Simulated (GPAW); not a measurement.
# In2S2 monolayer in an electric field

Aim: the dipole that a field along the normal induces in In2S2 monolayer.

Main program and level: GPAW 26.7.0; GPAW, PAW setups; layer in a repeated cell with vacuum, relaxation of atoms and in-plane cell, in the first sound run; inputs show where later runs differ.

This is a report of a sequence of runs, with most program output left out.

### Step 1. Set-up

The cell holds 4 atoms: 2 S and 2 In. Cell: a = 3.900 Å, b = 3.900 Å, c = 19.013 Å, α = 90.0°, β = 90.0°, γ = 120.0°. Vacuum lies along c.

### Step 2. Relaxing the atoms

Forces are removed first; all later runs use this geometry.

The input, run.py:

```python
import json
import numpy as np
from ase import Atoms
from ase.filters import FrechetCellFilter
from ase.optimize import BFGS
from gpaw import GPAW, PW

slab = Atoms(
    ['S', 'In', 'In', 'S'],
    positions=[
        [-0.00000, 2.25167, 7.00000],
        [0.00000, 0.00000, 8.08628],
        [0.00000, 0.00000, 10.92628],
        [-0.00000, 2.25167, 12.01256]],
    cell=[[3.9, 0.0, 0.0], [-1.95, 3.3775, 0.0], [0.0, 0.0, 19.0126]],
    pbc=[True, True, True])

slab.calc = GPAW(mode=PW(600), xc='PBE', kpts={'size': (9, 9, 1), 'gamma': True},
                 occupations={'name': 'fermi-dirac', 'width': 0.05}, nbands='160%',
                 convergence={'density': 1e-05}, maxiter=200,
                 symmetry={'tolerance': 1e-3}, txt='slab.txt')
result = {}
# The in-plane cell is free; stress needs a cell that repeats along all three vectors
path = []
opt = BFGS(FrechetCellFilter(slab, mask=[1, 1, 0, 0, 0, 1]), maxstep=0.2)
opt.attach(lambda: path.append((slab.get_potential_energy(), slab.positions.tolist(), slab.get_forces().tolist())))
result['relaxed'] = bool(opt.run(fmax=0.02, steps=45))
result['path'] = path
result['cell'] = slab.cell.tolist()
print('in-plane lattice', slab.cell.cellpar().round(4)[[0, 1, 5]])
energy = slab.get_potential_energy()
fermi = slab.calc.get_fermi_level()
v = slab.calc.get_electrostatic_potential().mean((0, 1)) - fermi
n = slab.calc.get_pseudo_density().mean((0, 1))
L = slab.cell[2, 2]
z = np.arange(len(v)) * L / len(v)
low, high = slab.positions[:, 2].min(), slab.positions[:, 2].max()
below, above = np.interp([low - 4.8, high + 4.8], z, v)
slopes = [np.interp(x, z, np.gradient(v, z)) for x in (low - 4.8, high + 4.8)]
eps = np.array([[slab.calc.get_eigenvalues(k, s) for k in range(len(slab.calc.get_ibz_k_points()))]
                for s in range(slab.calc.get_number_of_spins())]) - fermi
top, bottom = eps[eps < 0].max(), eps[eps > 0].min()
dipole = slab.get_dipole_moment()[2]
print(f'energy {energy:.4f} eV, Fermi level {fermi:.4f} eV, dipole {dipole:.5f} e A')
print(f'potential 4.8 A off the faces, from the Fermi level: lower {below:.4f} eV, upper {above:.4f} eV')
print(f'slope of the potential there: lower {slopes[0]:.5f}, upper {slopes[1]:.5f} eV/A')
print(f'nearest levels on the mesh: {top:.4f} and {bottom:.4f} eV')
print('magnetic moment', round(slab.get_magnetic_moment(), 3))
result.update(energy=energy, fermi=fermi, dipole=dipole, below=below, above=above, slopes=slopes, edges=[top, bottom],
              z=z.tolist(), v=v.tolist(), n=n.tolist(), positions=slab.positions.tolist(),
              forces=slab.get_forces(apply_constraint=False).tolist(), moments=slab.get_magnetic_moments().tolist())
json.dump(result, open('result.json', 'w'))
```

Started as:

```bash
$ OMP_NUM_THREADS=1 OPENBLAS_NUM_THREADS=1 python run.py
```

It took 9.7 min on 1 thread of Arm Neoverse V1, shared host; peak memory 0.5 GiB.

Numbers from this step:

```yaml
dipole_along_the_normal: -5.39e-4 e·Å
levels_nearest_the_fermi_level_on_the_mesh: -0.9132, 0.7759 eV from the Fermi level
```

Table of electrostatic potential energy of an electron (without an applied field's), less the Fermi level, planar mean by z:

z (Å), electrostatic potential energy of an electron (without an applied field's), less the Fermi level, planar mean (eV) and a bar from the least value:
```
      0.0        5.4 ##############################
      0.5        5.4 ##############################
      1.0        5.4 ##############################
      1.5        5.4 ##############################
      2.0        5.4 ##############################
      2.5        5.4 ##############################
      3.0        5.4 ##############################
      3.5        5.4 ##############################
      4.0        5.4 ##############################
      4.5        5.4 ##############################
      5.0        5.3 ##############################
      5.5        5.0 #############################
      6.0        3.3 ###########################
      6.5       -3.5 ################
      7.0      -12.3 ##
      7.5       -7.9 #########
      8.0      -13.4 
      8.5       -7.7 #########
      9.0        0.2 ######################
      9.5        2.2 #########################
     10.0        0.3 ######################
     10.5       -7.4 ##########
     11.0      -13.5 
     11.5       -8.0 #########
     12.0      -12.2 ##
     12.5       -3.8 ###############
     13.0        3.2 ###########################
     13.5        5.0 #############################
     14.0        5.3 ##############################
     14.5        5.4 ##############################
     15.0        5.4 ##############################
     15.5        5.4 ##############################
     16.0        5.4 ##############################
     16.5        5.4 ##############################
     17.0        5.4 ##############################
     17.5        5.4 ##############################
     18.0        5.4 ##############################
     18.5        5.4 ##############################
```

The pseudo valence density, planar mean by z:

```csv
z (Å),"pseudo valence density, planar mean (e/Å³)"
3.5,5.3e-5
4.0,2.4e-4
4.5,0.00111
5.0,0.00518
5.5,0.0244
6.0,0.105
6.5,0.277
7.0,0.324
7.5,0.481
8.0,0.988
8.5,0.481
9.0,0.133
9.5,0.0818
10.0,0.130
10.5,0.465
11.0,0.997
11.5,0.486
12.0,0.327
12.5,0.281
13.0,0.109
13.5,0.0255
14.0,0.00539
14.5,0.00115
15.0,2.5e-4
15.5,5.5e-5
```

The relaxation lowered the energy of the cell by 0.0681 eV (energies extrapolated to zero smearing; the optimiser's log prints free energies). The largest force left on a free atom is 0.0059 eV/Å.

### Step 3. Plane waves, PBE

With the geometry fixed, the planar mean of the potential gives the vacuum level on each side.

This step: GPAW, PAW setups; slab in vacuum (GPAW 26.7.0).

The cell differs from the one that the last finished run ended in (c 19.013 → 19.177 Å).

run.py: that of step 2 with these lines changed.

```diff
@@ -3,4 +3,2 @@
 from ase import Atoms
-from ase.filters import FrechetCellFilter
-from ase.optimize import BFGS
 from gpaw import GPAW, PW
@@ -10,22 +8,15 @@
     positions=[
-        [-0.00000, 2.25167, 7.00000],
-        [0.00000, 0.00000, 8.08628],
-        [0.00000, 0.00000, 10.92628],
-        [-0.00000, 2.25167, 12.01256]],
-    cell=[[3.9, 0.0, 0.0], [-1.95, 3.3775, 0.0], [0.0, 0.0, 19.0126]],
-    pbc=[True, True, True])
+        [-0.00000, 2.25842, 7.00000],
+        [0.00000, -0.00000, 8.17841],
+        [-0.00000, 0.00000, 10.99807],
+        [-0.00000, 2.25842, 12.17648]],
+    cell=[[3.91168, -0.0, 0.0], [-1.95584, 3.38762, 0.0], [0.0, 0.0, 19.1765]],
+    pbc=[True, True, False])
 
-slab.calc = GPAW(mode=PW(600), xc='PBE', kpts={'size': (9, 9, 1), 'gamma': True},
+slab.calc = GPAW(mode=PW(400), xc='PBE', kpts={'size': (9, 9, 1), 'gamma': True},
                  occupations={'name': 'fermi-dirac', 'width': 0.05}, nbands='160%',
                  convergence={'density': 1e-05}, maxiter=200,
+                 poissonsolver={'dipolelayer': 'xy'},
                  symmetry={'tolerance': 1e-3}, txt='slab.txt')
 result = {}
-# The in-plane cell is free; stress needs a cell that repeats along all three vectors
-path = []
-opt = BFGS(FrechetCellFilter(slab, mask=[1, 1, 0, 0, 0, 1]), maxstep=0.2)
-opt.attach(lambda: path.append((slab.get_potential_energy(), slab.positions.tolist(), slab.get_forces().tolist())))
-result['relaxed'] = bool(opt.run(fmax=0.02, steps=45))
-result['path'] = path
-result['cell'] = slab.cell.tolist()
-print('in-plane lattice', slab.cell.cellpar().round(4)[[0, 1, 5]])
 energy = slab.get_potential_energy()
```

Wall time 32 s (1 thread); peak memory 0.22 GiB.

Numbers from this step:

| Item | Value |
| --- | --- |
| dipole along the normal | -3.53e-4 e·Å |
| levels nearest the Fermi level on the mesh | -0.9111, 0.7749 eV from the Fermi level |
| upper work function | 5.445 eV |
| lower work function | 5.442 eV |
| upper ionisation energy | 6.356 eV |

The electrostatic potential energy of an electron (without an applied field's), less the Fermi level, planar mean by z:

```
z (Å)  electrostatic potential energy of an electron (without an applied field's), less the Fermi level, planar mean (eV)
  0.0                                                                                                                5.44
  0.5                                                                                                                5.44
  1.0                                                                                                                5.44
  1.5                                                                                                                5.44
  2.0                                                                                                                5.44
  2.5                                                                                                                5.44
  3.0                                                                                                                5.44
  3.5                                                                                                                5.44
  4.0                                                                                                                5.44
  4.5                                                                                                                5.42
  5.0                                                                                                                5.37
  5.5                                                                                                                5.09
  6.0                                                                                                                3.79
  6.5                                                                                                               -1.71
  7.0                                                                                                               -12.3
  7.5                                                                                                               -7.92
  8.0                                                                                                               -12.7
  8.5                                                                                                               -9.39
  9.0                                                                                                              -0.664
  9.5                                                                                                                2.15
 10.0                                                                                                               0.893
 10.5                                                                                                               -5.70
 11.0                                                                                                               -13.6
 11.5                                                                                                               -8.47
 12.0                                                                                                               -11.4
 12.5                                                                                                               -5.84
 13.0                                                                                                                2.65
 13.5                                                                                                                4.84
 14.0                                                                                                                5.31
 14.5                                                                                                                5.42
 15.0                                                                                                                5.44
 15.5                                                                                                                5.44
 16.0                                                                                                                5.44
 16.5                                                                                                                5.45
 17.0                                                                                                                5.45
 17.5                                                                                                                5.45
 18.0                                                                                                                5.45
 18.5                                                                                                                5.45
 19.0                                                                                                                5.44
```

Table of pseudo valence density, planar mean by z:

z (Å), pseudo valence density, planar mean (e/Å³) and a bar:
```
     0.00       0.00 
     0.43       0.00 
     1.07       0.00 
     1.49       0.00 
     2.13       0.00 
     2.56       0.00 
     2.98       0.00 
     3.62       0.00 
     4.05       0.00 
     4.69       0.00 
     5.11       0.01 
     5.54       0.02 #
     6.18       0.13 ####
     6.61       0.28 ########
     7.24       0.38 ###########
     7.67       0.52 ###############
     8.10       1.03 ##############################
     8.74       0.29 #########
     9.16       0.11 ###
     9.80       0.09 ###
    10.23       0.17 #####
    10.87       0.94 ###########################
    11.29       0.75 ######################
    11.72       0.44 #############
    12.36       0.29 #########
    12.78       0.21 ######
    13.42       0.04 #
    13.85       0.01 
    14.28       0.00 
    14.92       0.00 
    15.34       0.00 
    15.98       0.00 
    16.41       0.00 
    16.83       0.00 
    17.47       0.00 
    17.90       0.00 
    18.54       0.00 
    18.96       0.00
```

The layer is gapped, so the Fermi level lies somewhere inside the gap, set by smearing and numerics, and these work functions are no property of the material; the band edges below the vacuum level are. The potential is flat to 1.5e-4 eV/Å where it is read, so the vacuum is wide enough.

### Step 4. In a field

A uniform field along the normal polarises the slab; the atoms stay fixed, so this is the electronic response alone.

run.py: that of step 3 with these lines changed.

```diff
@@ -4,2 +4,3 @@
 from gpaw import GPAW, PW
+from gpaw.external import ConstantElectricField
 
@@ -19,2 +20,3 @@
                  poissonsolver={'dipolelayer': 'xy'},
+                 external=ConstantElectricField(-0.2, [0, 0, 1]),
                  symmetry={'tolerance': 1e-3}, txt='slab.txt')
```

Wall time 96 s (1 thread); peak memory 0.33 GiB.

This step gave:

```yaml
dipole_along_the_normal: -0.09943 e·Å
levels_nearest_the_fermi_level_on_the_mesh: -0.9105, 0.7749 eV from the Fermi level
potential_below_the_slab_the_applied_field_s_own_ramp_left_out: 4.768 eV from the Fermi level
potential_above_the_slab_the_applied_field_s_own_ramp_left_out: 6.125 eV from the Fermi level
```

Table of electrostatic potential energy of an electron (without an applied field's), less the Fermi level, planar mean by z:

z (Å), electrostatic potential energy of an electron (without an applied field's), less the Fermi level, planar mean (eV) and a bar from the least value:
```
      0.0        5.4 #############################
      0.5        4.8 ############################
      1.0        4.8 ############################
      1.5        4.8 ############################
      2.0        4.8 ############################
      2.5        4.8 ############################
      3.0        4.8 ############################
      3.5        4.8 ############################
      4.0        4.8 ############################
      4.5        4.8 ############################
      5.0        4.7 ############################
      5.5        4.4 ###########################
      6.0        3.2 #########################
      6.5       -2.3 #################
      7.0      -12.8 #
      7.5       -8.3 ########
      8.0      -13.0 #
      8.5       -9.6 ######
      9.0       -0.8 ###################
      9.5        2.1 ########################
     10.0        1.0 ######################
     10.5       -5.5 ############
     11.0      -13.4 
     11.5       -8.1 ########
     12.0      -10.9 ####
     12.5       -5.3 ############
     13.0        3.3 ##########################
     13.5        5.5 #############################
     14.0        6.0 ##############################
     14.5        6.1 ##############################
     15.0        6.1 ##############################
     15.5        6.1 ##############################
     16.0        6.1 ##############################
     16.5        6.1 ##############################
     17.0        6.1 ##############################
     17.5        6.1 ##############################
     18.0        6.1 ##############################
     18.5        6.1 ##############################
     19.0        5.8 #############################
```

The dipole is now -0.0994 e Å, against -3.5e-4 in the run without a field.

### Step 5. Field on

run.py: that of step 4 with these lines changed.

```diff
@@ -20,3 +20,3 @@
                  poissonsolver={'dipolelayer': 'xy'},
-                 external=ConstantElectricField(-0.2, [0, 0, 1]),
+                 external=ConstantElectricField(-0.1, [0, 0, 1]),
                  symmetry={'tolerance': 1e-3}, txt='slab.txt')
```

Wall time 96 s (1 thread); peak memory 0.33 GiB.

This step gave:

```
dipole along the normal                                         : -0.04971 e·Å
levels nearest the Fermi level on the mesh                      : -0.9111, 0.7748 eV from the Fermi level
potential below the slab, the applied field's own ramp left out : 5.105 eV from the Fermi level
potential above the slab, the applied field's own ramp left out : 5.784 eV from the Fermi level
```

Electrostatic potential energy of an electron (without an applied field's), less the Fermi level, planar mean against z:

```csv
z (Å),"electrostatic potential energy of an electron (without an applied field's), less the Fermi level, planar mean (eV)"
0.0,5.44
0.5,5.10
1.0,5.10
1.5,5.10
2.0,5.10
2.5,5.10
3.0,5.10
3.5,5.10
4.0,5.10
4.5,5.09
5.0,5.03
5.5,4.76
6.0,3.48
6.5,-1.99
7.0,-12.6
7.5,-8.11
8.0,-12.8
8.5,-9.49
9.0,-0.719
9.5,2.14
10.0,0.932
10.5,-5.61
11.0,-13.5
11.5,-8.29
12.0,-11.2
12.5,-5.58
13.0,2.95
13.5,5.16
14.0,5.65
14.5,5.75
15.0,5.78
15.5,5.78
16.0,5.78
16.5,5.78
17.0,5.78
17.5,5.78
18.0,5.78
18.5,5.78
19.0,5.61
```

The dipole is now -0.0497 e Å, against -3.5e-4 in the run without a field.

### Step 6. In a field

run.py: that of step 5 with these lines changed.

```diff
@@ -20,3 +20,3 @@
                  poissonsolver={'dipolelayer': 'xy'},
-                 external=ConstantElectricField(-0.1, [0, 0, 1]),
+                 external=ConstantElectricField(-0.05, [0, 0, 1]),
                  symmetry={'tolerance': 1e-3}, txt='slab.txt')
```

The job ended after 95 s (1 thread; peak memory 0.33 GiB).

### Step 7. Field on

run.py: that of step 6 with these lines changed.

```diff
@@ -20,3 +20,3 @@
                  poissonsolver={'dipolelayer': 'xy'},
-                 external=ConstantElectricField(-0.05, [0, 0, 1]),
+                 external=ConstantElectricField(0.05, [0, 0, 1]),
                  symmetry={'tolerance': 1e-3}, txt='slab.txt')
```

The job ended after 95 s (1 thread; peak memory 0.33 GiB).

### Step 8. Field on

run.py: that of step 7 with these lines changed.

```diff
@@ -20,3 +20,3 @@
                  poissonsolver={'dipolelayer': 'xy'},
-                 external=ConstantElectricField(0.05, [0, 0, 1]),
+                 external=ConstantElectricField(0.1, [0, 0, 1]),
                  symmetry={'tolerance': 1e-3}, txt='slab.txt')
```

Elapsed: 96 s, on 1 thread; peak memory 0.33 GiB.

The dipole is now 0.0497 e Å, against -3.5e-4 in the run without a field.

(Part 1 of 2 ends here.)

[Logs are printed without paths, hosts, clocks, repeated set-up lines and the standing remarks that a program may print on its own settings, such as how far it seeks lower states.]

[Hosts, paths, dates, database ids (printed as entryN), source tags and the programs' standing remarks are cut or masked in the printed files.]
